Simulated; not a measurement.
# Simulated STM of W2NOS MXene, 2 layers, AB, part 3 of 3

Aim: Tersoff-Hamann images and vacuum spectra of W2NOS MXene, 2 layers, AB.

Plane-wave DFT, r2SCAN-D4, built-in PAW (the session's first sound run).

So far. Step 2 (Relaxing the slab): The lattice constant a goes from 3.054 to 2.933 Å. Step 3 (Band densities for the images): Over the biases and setpoints the corrugation runs from 0.082 to 0.12 Å.

**4. Varying the input**

Level of this step: plane-wave DFT, r2SCAN-D4, built-in PAW; Tersoff-Hamann images.

A run with a changed input: it repeats the earlier run that gave the images with kpoints.mp_grid.grid from [24, 24, 1] to [6, 6, 1]; its output block differs too.

File input.yaml:

```yaml
crystal:
  lattice:
    - [2.9330765486, 0.0, 0.0]
    - [-1.4665382743, 2.5401188023, 0.0]
    - [0.0, 0.0, 31.6013668312]
  atoms:
    - { symbol: S, position: [0.3333333333, 0.6666666667, 0.2689757075] }
    - { symbol: W, position: [0.6666666667, 0.3333333333, 0.3211352027] }
    - { symbol: "N", position: [0.0, 0.0, 0.3702174675] }
    - { symbol: W, position: [0.3333333333, 0.6666666667, 0.4120288445] }
    - { symbol: O, position: [0.6666666667, 0.3333333333, 0.4490749055] }
    - { symbol: S, position: [0.6666666667, 0.3333333333, 0.5512054949] }
    - { symbol: W, position: [0.0, 0.0, 0.6034078408] }
    - { symbol: "N", position: [0.3333333333, 0.6666666667, 0.6525018087] }
    - { symbol: W, position: [0.6666666667, 0.3333333333, 0.6942823278] }
    - { symbol: O, position: [0.0, 0.0, 0.7310242925] }
kpoints:
  mp_grid: { grid: [6, 6, 1] }
hamiltonian:
  xc: r2scan
  dispersion: d4
scf:
  occupations: { method: fermi_dirac, width: 0.05 }
  convergence: { dr2_threshold: 1.0e-09 }
  n_extra_bands: 18
efield:
  axis: 3
  dipole_correction: true
  ramp_position: 0.97
  ramp_width: 0.06
output:
  band_densities: [{ e_range: [-1.5, 0] }, { e_range: [0, 1.5] }]
  write_potential: true
  write_density: true
  volumetric_format: npy
```

Launch:

```sh
dft run input.yaml --threads 4 --pin off --max-ram 12288MiB --backend cpu --events-out ev --progress --plain --runs-dir out
```

Numbers of over 12 decimals in the logs are rounded to 6 here.

The program printed:

```text
[...]
Crystal: 10 atoms, lattice volume = 235.442 Å³
Basis set: ecut = 500 eV, 6079 PW (Γ), exchange–correlation on 96×96×960 points (64 copies of the dense FFT grid, shifted against one another)
Bands: 63, of which v1, the nominal top of the filled ones, is band 45 counted from 1 (44 counted from 0)
Symmetry: 6 space group operations
[...]
k-points: 7 of 36 (time reversal used)
[...]
SCF iter   1: F=—  HF=-45309.150334 eV  |F-HF|=—  |Δ(HF+E_count)|=         —  Δρ=1.30e-2  dr2=1.74e1  dr2_τ=6.33e-1  ethr=1.77e-3  p=-0.012 e·Å  D=-9.44e-3 V/Å  ΔV_dip=0.30 eV  dr2_dipole=1.05e1  V_vac-E_F(+/−)=5.80/5.50 eV  ⟨swp⟩=9.1  Hψ=2414  notcnv=0  defer=16
[...]
SCF iter  15: F=-45309.293079 eV  HF=-45309.293079 eV  |F-HF|=4.87e-10  |Δ(HF+E_count)|=   1.37e-9  Δρ=1.32e-7  dr2=4.52e-10  dr2_τ=3.67e-12  ethr=1.00e-12  p=-0.047 e·Å  D=-3.58e-2 V/Å  ΔV_dip=1.13 eV  dr2_dipole=3.62e-11  V_vac-E_F(+/−)=6.13/5.00 eV  ⟨swp⟩=2.9  Hψ=999  notcnv=0
SCF 1 converged in 15 iterations: F = -45309.293079 eV  dr2 = 4.52e-10
[...]
SCF converged after 15 iterations
[...]
Free energy (F): -45309.293079 eV
[...]
Internal energy: -45309.261248 eV  (E = F + TS)
E sigma→0 (E₀):  -45309.277164 eV
Entropy (-TS):   -0.031831 eV (-3.183 meV/atom)
Fermi energy:    5.912202 eV
Dipole field:    D = -0.035819 V/Å  (p = -0.046605 e·Å, saw-weighted, corrected)
Work function:   Φ+ = 6.1328 eV   Φ− = 5.0009 eV
[...]
--- Band table (eV; the first three rows and the last of 7) ---
  k-point 0: bands = [... 41 lower, 3.9833, 5.2413, 5.2413, 5.2569, 5.2569, 6.0029, 6.0029, 6.0333, ... 14 higher]
  k-point 1: bands = [... 41 lower, 3.9839, 5.0495, 5.1679, 5.6279, 5.6613, 5.7377, 5.7659, 6.6401, ... 14 higher]
  k-point 2: bands = [... 41 lower, 3.4125, 4.6424, 4.7171, 6.6550, 6.7061, 7.1183, 7.1285, 7.6086, ... 14 higher]
  k-point 6: bands = [... 41 lower, 5.5141, 5.8532, 5.8849, 6.8737, 6.8800, 6.9030, 6.9165, 6.9441, ... 14 higher]
--- Band densities, each state counted as filled ---
  window                                       electrons  max residual (eV)  cut levels
  e_range: [-1.5, 0]                            6.666667             2.5e-6           0
  e_range: [0, 1.5]                             7.000000             9.4e-5           0
```

Wall time 14 s (4 threads of Arm Neoverse V1, shared host); peak memory 1.1 GiB.

```tsv
quantity	this run	earlier run	difference
work function, upper face (eV)	6.133	6.012	0.12
work function, lower face (eV)	5.001	5.039	-0.038
dipole along the normal (e·Å)	-0.04661	-0.04008	-0.0065
decay constant at -1.5 V (Å⁻¹)	1.456	1.451	0.0051
corrugation at -1.5 V, setpoint from 3.5 Å (Å)	0.09996	0.1094	-0.0094
decay constant at +1.5 V (Å⁻¹)	1.269	1.274	-0.0046
corrugation at +1.5 V, setpoint from 3.5 Å (Å)	0.1209	0.1152	0.0057
```

What moves beyond 0.01 in its unit (for the dipole 0.5 % and 5e-5 e·Å, for corrugations under 0.1 Å a tenth of their size): dipole along the normal (-0.00652 e·Å), work function, upper face (+0.121 eV) and work function, lower face (-0.0379 eV).

The change shows in the results, which are not taken further.

**5. Varying the input**

Another changed input: it repeats the earlier run that gave the images with efield.dipole_correction from true to false and efield.amplitude to 0.1; its output block differs too.

input.yaml: that of step 4 with these lines changed.

```diff
@@ -17,3 +17,3 @@
 kpoints:
-  mp_grid: { grid: [6, 6, 1] }
+  mp_grid: { grid: [24, 24, 1] }
 hamiltonian:
@@ -27,5 +27,6 @@
   axis: 3
-  dipole_correction: true
+  dipole_correction: false
   ramp_position: 0.97
   ramp_width: 0.06
+  amplitude: 0.1
 output:
```

The program printed:

```text
[...]
Crystal: 10 atoms, lattice volume = 235.442 Å³
Basis set: ecut = 500 eV, 6079 PW (Γ), exchange–correlation on 96×96×960 points (64 copies of the dense FFT grid, shifted against one another)
Bands: 63, of which v1, the nominal top of the filled ones, is band 45 counted from 1 (44 counted from 0)
Symmetry: 6 space group operations
[...]
k-points: 61 of 576 (time reversal used)
[...]
SCF iter   1: F=—  HF=-45309.091584 eV  |F-HF|=—  |Δ(HF+E_count)|=         —  Δρ=1.10e-2  dr2=8.54e0  dr2_τ=5.86e-1  ethr=1.77e-3  p=-0.012 e·Å  V_vac-E_F(+/−)=7.11/4.19 eV  ⟨swp⟩=9.1  Hψ=21519  notcnv=0  defer=150
[...]
SCF iter  14: F=-45309.292400 eV  HF=-45309.292400 eV  |F-HF|=6.55e-10  |Δ(HF+E_count)|=  4.37e-10  Δρ=1.67e-7  dr2=6.56e-10  dr2_τ=7.64e-12  ethr=1.00e-12  p=0.054 e·Å  V_vac-E_F(+/−)=6.91/4.12 eV  ⟨swp⟩=3.8  Hψ=9913  notcnv=0
SCF 1 converged in 14 iterations: F = -45309.292400 eV  dr2 = 6.56e-10
[...]
SCF converged after 14 iterations
[...]
Free energy (F): -45309.292400 eV
[...]
Internal energy: -45309.253039 eV  (E = F + TS)
E sigma→0 (E₀):  -45309.272719 eV
Entropy (-TS):   -0.039360 eV (-3.936 meV/atom)
Fermi energy:    5.934310 eV
Dipole field:    D = 0.041281 V/Å  (p = 0.053712 e·Å, saw-weighted)
Work function:   not extracted (applied field tilts the vacuum); planar V_es + V_field profile in the machine report
[...]
--- Band table (eV; the first three rows and the last of 61) ---
  k-point 0: bands = [... 41 lower, 3.9753, 5.2080, 5.2080, 5.2132, 5.2132, 6.0134, 6.0134, 6.0347, ... 14 higher]
  k-point 1: bands = [... 41 lower, 3.9740, 5.2368, 5.2471, 5.3047, 5.3146, 5.9638, 5.9834, 6.0182, ... 14 higher]
  k-point 2: bands = [... 41 lower, 4.0265, 5.2250, 5.2487, 5.4910, 5.5102, 5.8601, 5.8801, 6.0816, ... 14 higher]
  k-point 60: bands = [... 41 lower, 5.4897, 5.8726, 5.8951, 6.8329, 6.8476, 6.8545, 6.8576, 6.8954, ... 14 higher]
--- Band densities, each state counted as filled ---
  window                                       electrons  max residual (eV)  cut levels
  e_range: [-1.5, 0]                            6.604167             3.6e-6           0
  e_range: [0, 1.5]                             6.791667             4.7e-4           0
```

Run time: 99 s. Hardware: 4 threads; peak memory 1.9 GiB; 6.5 min of CPU time.

```tsv
quantity	this run	earlier run	difference
dipole along the normal (e·Å)	0.05371	-0.04008	0.094
decay constant at -1.5 V (Å⁻¹)	1.505	1.451	0.053
corrugation at -1.5 V, setpoint from 3.5 Å (Å)	0.1136	0.1094	0.0042
decay constant at +1.5 V (Å⁻¹)	1.332	1.274	0.058
corrugation at +1.5 V, setpoint from 3.5 Å (Å)	0.1168	0.1152	0.0016
```

The applied field differs between the two, so the dipoles differ in any case.

With the dipole correction off, the periodic images add a field of their own to the typed one.

Besides the dipole, what moves beyond 0.01 in its unit (for the dipole 0.5 % and 5e-5 e·Å, for corrugations under 0.1 Å a tenth of their size): decay constant at +1.5 V (+0.058 Å⁻¹) and decay constant at -1.5 V (+0.0533 Å⁻¹).

These numbers are not those of the isolated slab.

**6. Outcome**

```yaml
work_function: 6.01 eV
filled_states_sample_bias_minus_1_v_setpoint_the_mean_density_at_3p5_a: corrugation 0.082 Å, highest over O
filled_states_sample_bias_minus_1p5_v_setpoint_the_mean_density_at_3p5_a: corrugation 0.11 Å, highest over O
filled_states_sample_bias_minus_2p5_v_setpoint_the_mean_density_at_3p5_a: corrugation 0.12 Å, highest over O
empty_states_sample_bias_plus_1_v_setpoint_the_mean_density_at_3p5_a: corrugation 0.12 Å, highest over O
empty_states_sample_bias_plus_1p5_v_setpoint_the_mean_density_at_3p5_a: corrugation 0.12 Å, highest over O
empty_states_sample_bias_plus_2p5_v_setpoint_the_mean_density_at_3p5_a: corrugation 0.11 Å, highest over O
```

**Reading.** The bright spots lie over O in the filled states and over O in the empty states, with corrugations from 0.082 to 0.12 Å. Between 3 and 5 Å the density falls as exp(−2κz) with κ from 1.27 to 1.47 Å⁻¹, so the current drops by a factor of 13 to 19 per ångström. The Tersoff-Hamann model takes an s-wave tip and leaves out forces between tip and sample. The first relaxation ran with spin and lost its moment, and the later runs have none; other magnetic states were not tried. Spin-orbit coupling is left out, which matters for the bands of elements this heavy. The MXene's terminations sit over the metal atoms of its far layer; the site over carbon or nitrogen, which some compounds prefer, was not run.

[Logs are printed without paths, hosts, clocks, repeated set-up lines and the standing remarks that a program may print on its own settings, such as how far it seeks lower states.]

[Hosts, paths, dates, database ids (printed as entryN), source tags and the programs' standing remarks are cut or masked in the printed files.]
